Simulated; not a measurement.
# The stack of Ta2CF2 MXene under 2H-WSSe, shifted by two thirds of the diagonal between two gates, part 3 of 3

How do the bands of the stack of Ta2CF2 MXene under 2H-WSSe, shifted by two thirds of the diagonal follow a displacement field between two gates?

Plane-wave DFT, PBE-D3(BJ), built-in PAW.

So far. Step 5 (Gated layer, displacement field 1.81 V/nm): There is no gap.

## (6) Gated layer, displacement field 2.71 V/nm

Input file input.yaml:

```yaml
crystal:
  lattice:
    - [3.1996471874, 0.0, 0.0]
    - [-1.5998235937, 2.7709757475, 0.0]
    - [0.0, 0.0, 52.0011628087]
  atoms:
    - { symbol: F, position: [0.3333333333, 0.6666666667, 0.3942219538] }
    - { symbol: Ta, position: [0.6666666667, 0.3333333333, 0.4211512532] }
    - { symbol: C, position: [0.0, 0.0, 0.442023458] }
    - { symbol: Ta, position: [0.3333333333, 0.6666666667, 0.4629375286] }
    - { symbol: F, position: [0.6666666667, 0.3333333333, 0.4895876807] }
    - { symbol: Se, position: [0.0, 0.0, 0.5428267593] }
    - { symbol: W, position: [0.6666666667, 0.3333333333, 0.5759594946] }
    - { symbol: S, position: [0.0, 0.0, 0.6057780462] }
  periodic: [true, true, false]
  symmetry: { detect: true }
kpoints:
  mp_grid: { grid: [24, 24, 1] }
  band_path:
    path: [[0, 0, 0], [0.5, 0, 0], [0.33333333, 0.33333333, 0], [0, 0, 0]]
    npoints: 16
hamiltonian:
  xc: pbe
  dispersion: d3bj
scf:
  occupations: { method: fermi_dirac, width: 0.02585 }
  convergence: { dr2_threshold: 1.0e-10 }
output:
  forces: true
  eigenvalues: true
  write_potential: true
  write_density: true
  volumetric_format: npy
external_charges:
  - { charge: 0, barrier: 10, axis: 3, height: 34.001, sigma: 0.25 }
  - { charge: -0.013299, axis: 3, height: 35.501, sigma: 0.33 }
  - { charge: 0, barrier: 10, axis: 3, height: 18.0, sigma: 0.25 }
  - { charge: 0.013299, axis: 3, height: 16.5, sigma: 0.33 }
```

On the command line:

```
dft run input.yaml --threads 4 --pin off --max-ram 6144MiB --backend cpu --events-out ev --progress --plain --runs-dir out
```

Numbers of over 12 decimals in the logs are rounded to 6 here.

Output:

```text
[...]
Crystal: 8 atoms, lattice volume = 461.050 Å³
Basis set: ecut = 420 eV, 9137 PW (Γ), exchange–correlation on 48×48×720 points (8 copies of the dense FFT grid, shifted against one another)
Bands: 48, of which v1, the nominal top of the filled ones, is band 40 counted from 1 (39 counted from 0)
Symmetry: 6 space group operations
[...]
k-points: 61 of 576 (time reversal used)
[...]
--- Band table (eV; the first three rows and the last of 61) ---
  k-point 0: bands = [... 36 lower, -6.1290, -5.9313, -5.9313, -5.1551, -4.6833, -3.5459, -2.8077, -2.8077, ... 4 higher]
  k-point 1: bands = [... 36 lower, -6.1422, -5.9944, -5.8908, -5.1586, -4.6749, -3.4541, -2.8837, -2.8104, ... 4 higher]
  k-point 2: bands = [... 36 lower, -6.1886, -6.1573, -5.7711, -5.1817, -4.6518, -3.2365, -3.0336, -2.8070, ... 4 higher]
  k-point 60: bands = [... 36 lower, -7.3953, -5.3365, -4.9742, -4.8511, -4.8333, -3.0566, -2.1409, -2.0947, ... 4 higher]
[key lines of the parts left out:]
SCF converged after 22 iterations
Free energy (F): -38494.668893 eV
Fermi energy:    -4.194727 eV
```

It took 55 s on 4 threads of AMD EPYC 9R14 (Zen 4), shared host; peak memory 1.5 GiB; 3.6 min of CPU time.

There is no gap.

## (7) Gated layer, displacement field 3.62 V/nm

input.yaml, as its differences from that of step 6:

```diff
@@ -30,2 +30,3 @@
   eigenvalues: true
+  dos: { projected: true, e_range: [-3, 3], de: 0.01 }
   write_potential: true
@@ -33,6 +34,7 @@
   volumetric_format: npy
+  elf: true
 external_charges:
   - { charge: 0, barrier: 10, axis: 3, height: 34.001, sigma: 0.25 }
-  - { charge: -0.013299, axis: 3, height: 35.501, sigma: 0.33 }
+  - { charge: -0.017732, axis: 3, height: 35.501, sigma: 0.33 }
   - { charge: 0, barrier: 10, axis: 3, height: 18.0, sigma: 0.25 }
-  - { charge: 0.013299, axis: 3, height: 16.5, sigma: 0.33 }
+  - { charge: 0.017732, axis: 3, height: 16.5, sigma: 0.33 }
```

Output:

```text
[...]
Crystal: 8 atoms, lattice volume = 461.050 Å³
Basis set: ecut = 420 eV, 9137 PW (Γ), exchange–correlation on 48×48×720 points (8 copies of the dense FFT grid, shifted against one another)
Bands: 48, of which v1, the nominal top of the filled ones, is band 40 counted from 1 (39 counted from 0)
Symmetry: 6 space group operations
[...]
k-points: 61 of 576 (time reversal used)
[...]
--- Band table (eV; the first three rows and the last of 61) ---
  k-point 0: bands = [... 36 lower, -6.0332, -5.9627, -5.9627, -5.0538, -4.7149, -3.5861, -2.8392, -2.8392, ... 4 higher]
  k-point 1: bands = [... 36 lower, -6.0483, -6.0247, -5.9222, -5.0568, -4.7066, -3.4956, -2.9158, -2.8419, ... 4 higher]
  k-point 2: bands = [... 36 lower, -6.1937, -6.0889, -5.8026, -5.0791, -4.6835, -3.2820, -3.0649, -2.8386, ... 4 higher]
  k-point 60: bands = [... 36 lower, -7.2965, -5.3683, -4.9097, -4.8635, -4.8529, -2.9600, -2.1447, -2.1264, ... 4 higher]
[key lines of the parts left out:]
SCF converged after 22 iterations
Free energy (F): -38494.655115 eV
Fermi energy:    -4.226262 eV
```

It took 62 s on 4 threads; peak memory 1.7 GiB.

There is no gap.

## (8) Gated layer, displacement field -1.81 V/nm

input.yaml, as its differences from that of step 7:

```diff
@@ -37,4 +37,4 @@
   - { charge: 0, barrier: 10, axis: 3, height: 34.001, sigma: 0.25 }
-  - { charge: -0.017732, axis: 3, height: 35.501, sigma: 0.33 }
+  - { charge: 0.008866, axis: 3, height: 35.501, sigma: 0.33 }
   - { charge: 0, barrier: 10, axis: 3, height: 18.0, sigma: 0.25 }
-  - { charge: 0.017732, axis: 3, height: 16.5, sigma: 0.33 }
+  - { charge: -0.008866, axis: 3, height: 16.5, sigma: 0.33 }
```

Output:

```text
[...]
Crystal: 8 atoms, lattice volume = 461.050 Å³
Basis set: ecut = 420 eV, 9137 PW (Γ), exchange–correlation on 48×48×720 points (8 copies of the dense FFT grid, shifted against one another)
Bands: 48, of which v1, the nominal top of the filled ones, is band 40 counted from 1 (39 counted from 0)
Symmetry: 6 space group operations
[...]
k-points: 61 of 576 (time reversal used)
[...]
--- Band table (eV; the first three rows and the last of 61) ---
  k-point 0: bands = [... 36 lower, -6.6103, -5.7840, -5.7840, -5.6659, -4.5347, -3.3702, -2.6604, -2.6604, ... 4 higher]
  k-point 1: bands = [... 36 lower, -6.6195, -5.8476, -5.7435, -5.6704, -4.5264, -3.2764, -2.7339, -2.6630, ... 4 higher]
  k-point 2: bands = [... 36 lower, -6.6525, -6.0152, -5.6959, -5.6237, -4.5035, -3.0616, -2.8871, -2.6892, ... 4 higher]
  k-point 60: bands = [... 36 lower, -7.8894, -5.4505, -5.1878, -4.7018, -4.6923, -3.5417, -2.4686, -1.9455, ... 4 higher]
[key lines of the parts left out:]
SCF converged after 21 iterations
Free energy (F): -38494.689501 eV
Fermi energy:    -4.048185 eV
```

Elapsed: 57 s, on 4 threads; peak memory 1.7 GiB; 3.7 min of CPU time.

The density of states has structure finer than the step of the table below, so its rows give means over 0.1 eV, whole bins alone (the curve runs from -3 to 1.33 eV). Peaks (eV: height): -2.59: 5.89, -2.13: 5.68, 0.53: 8.52, 0.56: 5.39, 0.95: 7.96, 1.23: 9.47, 1.30: 9.00.

The density of states by energy, zero at the Fermi level; means over each step:

energy (eV), density of states (states/eV a cell) and a bar from the least value:
```
     -2.9       3.57 ###############
     -2.8       3.52 ##############
     -2.7       3.30 #############
     -2.6       3.68 ###############
     -2.5       2.11 #######
     -2.4       2.68 ##########
     -2.3       2.77 ###########
     -2.2       3.47 ##############
     -2.1       4.71 #####################
     -2.0       3.26 #############
     -1.9       2.88 ###########
     -1.8       2.46 #########
     -1.7       2.28 ########
     -1.6       2.34 ########
     -1.5       2.19 #######
     -1.4       2.00 ######
     -1.3       1.35 ###
     -1.2       1.08 ##
     -1.1       0.94 #
     -1.0       0.90 #
     -0.9       0.89 #
     -0.8       1.01 #
     -0.7       0.86 #
     -0.6       0.77 
     -0.5       1.16 ##
     -0.4       1.85 ######
     -0.3       1.45 ####
     -0.2       1.29 ###
     -0.1       1.20 ##
      0.0       1.14 ##
      0.1       1.07 ##
      0.2       1.06 ##
      0.3       1.10 ##
      0.4       2.19 ########
      0.5       3.20 #############
      0.6       4.13 ##################
      0.7       3.44 ##############
      0.8       3.80 ################
      0.9       5.15 #######################
      1.0       5.41 ########################
      1.1       4.15 ##################
      1.2       6.47 ##############################
```

There is no gap.

## (9) The series together

This step: plane-wave DFT, PBE-D3(BJ), built-in PAW; response to a displacement field between two gates.

The potential behind each gate is read from every run and counted from the uncharged case.

This step gave:

| Item | Value |
| --- | --- |
| electrostatic distance between the gates | 8.388 Å |
| geometric distance between the gates | 19.00 Å |

Electron's potential behind the upper gate less behind the lower, less the value without field. Step of the electron's potential energy between the gates against displacement field D/eps0:

```
displacement field D/eps0 (V/nm)  step of the electron's potential energy between the gates (eV)
                           -1.81                                                           -1.51
                            0.00                                                               0
                            0.90                                                           0.759
                            1.81                                                            1.52
                            2.71                                                            2.28
                            3.62                                                            3.04
```

By hand: 3.62 V/nm over the 19.00 Å between the sheets would give 6.88 V in vacuum; the run has 3.04 V, as over 8.40 Å.

## (10) Varying the input: scf.algorithm = "density_mixing" and basis.xc_grid = 4

This step: plane-wave DFT, PBE-D3(BJ), built-in PAW.

A run with a changed input: it repeats the earlier run at 0.905 V/nm with scf.algorithm to density_mixing and basis.xc_grid to 4.

input.yaml, as its differences from that of step 8:

```diff
@@ -27,2 +27,3 @@
   convergence: { dr2_threshold: 1.0e-10 }
+  algorithm: density_mixing
 output:
@@ -30,3 +31,2 @@
   eigenvalues: true
-  dos: { projected: true, e_range: [-3, 3], de: 0.01 }
   write_potential: true
@@ -34,7 +34,8 @@
   volumetric_format: npy
-  elf: true
 external_charges:
   - { charge: 0, barrier: 10, axis: 3, height: 34.001, sigma: 0.25 }
-  - { charge: 0.008866, axis: 3, height: 35.501, sigma: 0.33 }
+  - { charge: -0.004433, axis: 3, height: 35.501, sigma: 0.33 }
   - { charge: 0, barrier: 10, axis: 3, height: 18.0, sigma: 0.25 }
-  - { charge: -0.008866, axis: 3, height: 16.5, sigma: 0.33 }
+  - { charge: 0.004433, axis: 3, height: 16.5, sigma: 0.33 }
+basis:
+  xc_grid: 4
```

Output:

```text
[...]
Crystal: 8 atoms, lattice volume = 461.050 Å³
Basis set: ecut = 420 eV, 9137 PW (Γ), exchange–correlation on 96×96×1440 points (64 copies of the dense FFT grid, shifted against one another)
Bands: 48, of which v1, the nominal top of the filled ones, is band 40 counted from 1 (39 counted from 0)
Symmetry: 6 space group operations
[...]
k-points: 61 of 576 (time reversal used)
[...]
SCF iter   1: F=—  HF=-38499.588203 eV  |F-HF|=—  |Δ(HF+E_count)|=         —  Δρ=4.85e-2  dr2=1.87e1  ethr=3.10e-3  ⟨swp⟩=13.9  Hψ=20943  notcnv=0  defer=1
[...]
SCF iter  21: F=-38494.686827 eV  HF=-38494.686827 eV  |F-HF|=4.07e-10  |Δ(HF+E_count)|=   1.48e-9  Δρ=7.63e-8  dr2=3.16e-11  ethr=1.00e-12  ⟨swp⟩=29.3  Hψ=30514  notcnv=0
SCF 1 converged in 21 iterations: F = -38494.686827 eV  dr2 = 3.16e-11
[...]
SCF converged after 21 iterations
Free energy (F): -38494.686827 eV
[...]
Internal energy: -38494.684456 eV  (E = F + TS)
E sigma→0 (E₀):  -38494.685641 eV
Entropy (-TS):   -0.002372 eV (-0.296 meV/atom)
Fermi energy:    -4.132744 eV
[...]
--- Forces (eV/Å), atoms and charges each counted from 1 ---
  atom   1  F      0.00000000     0.00000000    -0.02215069
  atom   2  Ta     0.00000000    -0.00000000     0.04076430
  atom   3  C      0.00000000     0.00000000    -0.00240269
  atom   4  Ta     0.00000000     0.00000000     0.03002530
  atom   5  F     -0.00000000     0.00000000    -0.03555635
  atom   6  Se     0.00000000    -0.00000000     0.00497452
  atom   7  W      0.00000000     0.00000000    -0.01763864
  atom   8  S      0.00000000     0.00000000    -0.07595970
  external charge   1     0.00000000     0.00000000     0.08999255
  external charge   2     0.00000000     0.00000000    -0.00020105
  external charge   3     0.00000000     0.00000000    -0.01204565
  external charge   4     0.00000000     0.00000000     0.00020031
  max |Σ_I F_I| component, the external charges' with the atoms': 2.21e-6 eV/Å
--- Band table (eV; the first three rows and the last of 61) ---
  k-point 0: bands = [... 36 lower, -6.3221, -5.8693, -5.8693, -5.3599, -4.6206, -3.4695, -2.7456, -2.7456, ... 4 higher]
  k-point 1: bands = [... 36 lower, -6.3336, -5.9325, -5.8287, -5.3641, -4.6123, -3.3761, -2.8206, -2.7482, ... 4 higher]
  k-point 2: bands = [... 36 lower, -6.3718, -6.1000, -5.7090, -5.3883, -4.5893, -3.1535, -2.9719, -2.7449, ... 4 higher]
  k-point 60: bands = [... 36 lower, -7.5940, -5.2739, -5.1632, -4.7904, -4.7738, -3.2513, -2.2172, -2.0320, ... 4 higher]
```

The job ended after 56 s (4 threads; peak memory 1.9 GiB).

Numbers from this step:

```yaml
energy_at_zero_smearing: -38494.6856 eV
potential_beyond_the_upper_barrier_and_gate_less_the_barrier_from_the_fermi_level: 4.795 eV
```

Electronic bands along the path, in eV, zero at the Fermi level:

```
  point  band 37  band 38  band 39  band 40  band 41  band 42  band 43  band 44
      Γ    -2.19    -1.74    -1.74    -1.23    -0.49     0.66     1.39     1.39
halfway    -2.80    -2.52    -1.91    -0.44    -0.24     0.77     1.10     1.54
      M    -3.28    -1.98    -1.93     1.51     1.61     1.76     1.81     2.02
halfway    -3.27    -2.84    -1.38     0.12     0.85     1.48     1.94     2.13
      K    -3.46    -1.14    -1.03    -0.66    -0.64     0.88     1.92     2.10
halfway    -2.51    -2.37    -1.74    -1.65     0.70     0.89     1.31     1.52
      Γ    -2.19    -1.74    -1.74    -1.23    -0.49     0.66     1.39     1.39
```

Force by atom:

```
atom  x (eV/Å)  y (eV/Å)  z (eV/Å)    size
  F1    0.0000    0.0000   -0.0222  0.0222
 Ta2    0.0000    0.0000    0.0408  0.0408
  C3    0.0000    0.0000   -0.0024  0.0024
 Ta4    0.0000    0.0000    0.0300  0.0300
  F5    0.0000    0.0000   -0.0356  0.0356
 Se6    0.0000    0.0000    0.0050  0.0050
  W7    0.0000    0.0000   -0.0176  0.0176
  S8    0.0000    0.0000   -0.0760  0.0760
```

```
                                                                                quantity  this run  earlier run  difference
potential beyond the upper barrier and gate, less the barrier, from the Fermi level (eV)     4.795        4.795     -9.2e-5
```

Nothing in the table moves by 0.01 in its unit.

## (11) A changed input

An input spoilt on purpose, to show how the run answers: it repeats the earlier run at 0.905 V/nm with crystal.atoms[0].symbol from F to Fx, and scf.max_iter set to 60.

input.yaml, as its differences from that of step 10:

```diff
@@ -6,3 +6,3 @@
   atoms:
-    - { symbol: F, position: [0.3333333333, 0.6666666667, 0.3942219538] }
+    - { symbol: Fx, position: [0.3333333333, 0.6666666667, 0.3942219538] }
     - { symbol: Ta, position: [0.6666666667, 0.3333333333, 0.4211512532] }
@@ -27,3 +27,3 @@
   convergence: { dr2_threshold: 1.0e-10 }
-  algorithm: density_mixing
+  max_iter: 60
 output:
@@ -39,3 +39 @@
   - { charge: 0.004433, axis: 3, height: 16.5, sigma: 0.33 }
-basis:
-  xc_grid: 4
```

Output:

```text
Error: YAML parse error: error: line 7 column 17: `Fx` is not an element symbol (H … Og, case-exact)
 --> <input>:7:17
  |
5 |     - [0.0, 0.0, 52.0011628087]
6 |   atoms:
7 |     - { symbol: Fx, position: [0.3333333333, 0.6666666667, 0.3942219538] }
  |                 ^ `Fx` is not an element symbol (H … Og, case-exact)
8 |     - { symbol: Ta, position: [0.6666666667, 0.3333333333, 0.4211512532] }
9 |     - { symbol: C, position: [0.0, 0.0, 0.442023458] }
  |
```

Elapsed: 0.04 s, on 4 threads; peak memory 0.027 GiB.

The input was rejected at the start.

The program's message: “Error: YAML parse error: error: line 7 column 17: `Fx` is not an element symbol (H … Og, case-exact)”

The fault put into the input: an unknown element.

## (12) What came out

```json
{
  "gap with uncharged gates": "none",
  "electrostatic distance between the gates": "8.39 Å",
  "geometric distance between the gates": "19.0 Å",
  "gap at 3.62 V/nm": "none"
}
```

The stack has no gap, with or without a field of 3.6 V/nm. The layers screen the field: the voltage is that of a vacuum gap 10.6 Å narrower than the real distance. The gates are charged sheets behind model barriers, not atoms. Gaps are the smaller of those on the path and on the mesh; band edges between these points would make them smaller still. The main runs have no spin polarisation; a magnetic state could lie lower and would change these results. Spin-orbit coupling is left out, which matters for the bands of elements this heavy. The MXene's terminations sit over the metal atoms of its far layer; the site over carbon or nitrogen, which some compounds prefer, was not run.

[Logs are printed without paths, hosts, clocks, repeated set-up lines and the standing remarks that a program may print on its own settings, such as how far it seeks lower states.]

[Hosts, paths, dates, database ids (printed as entryN), source tags and the programs' standing remarks are cut or masked in the printed files.]

[Maps of the electrostatic potential energy from the program leave out the sawtooth potential of an applied field or a dipole correction, so their vacuum need not be flat; planar profiles and work functions include it.]

[The density of states shown here was stored with 400 of the rows of the run's finer table, so its peaks can read low, often by over a quarter, or be missed, and its means over a window can be off by a tenth or more.]
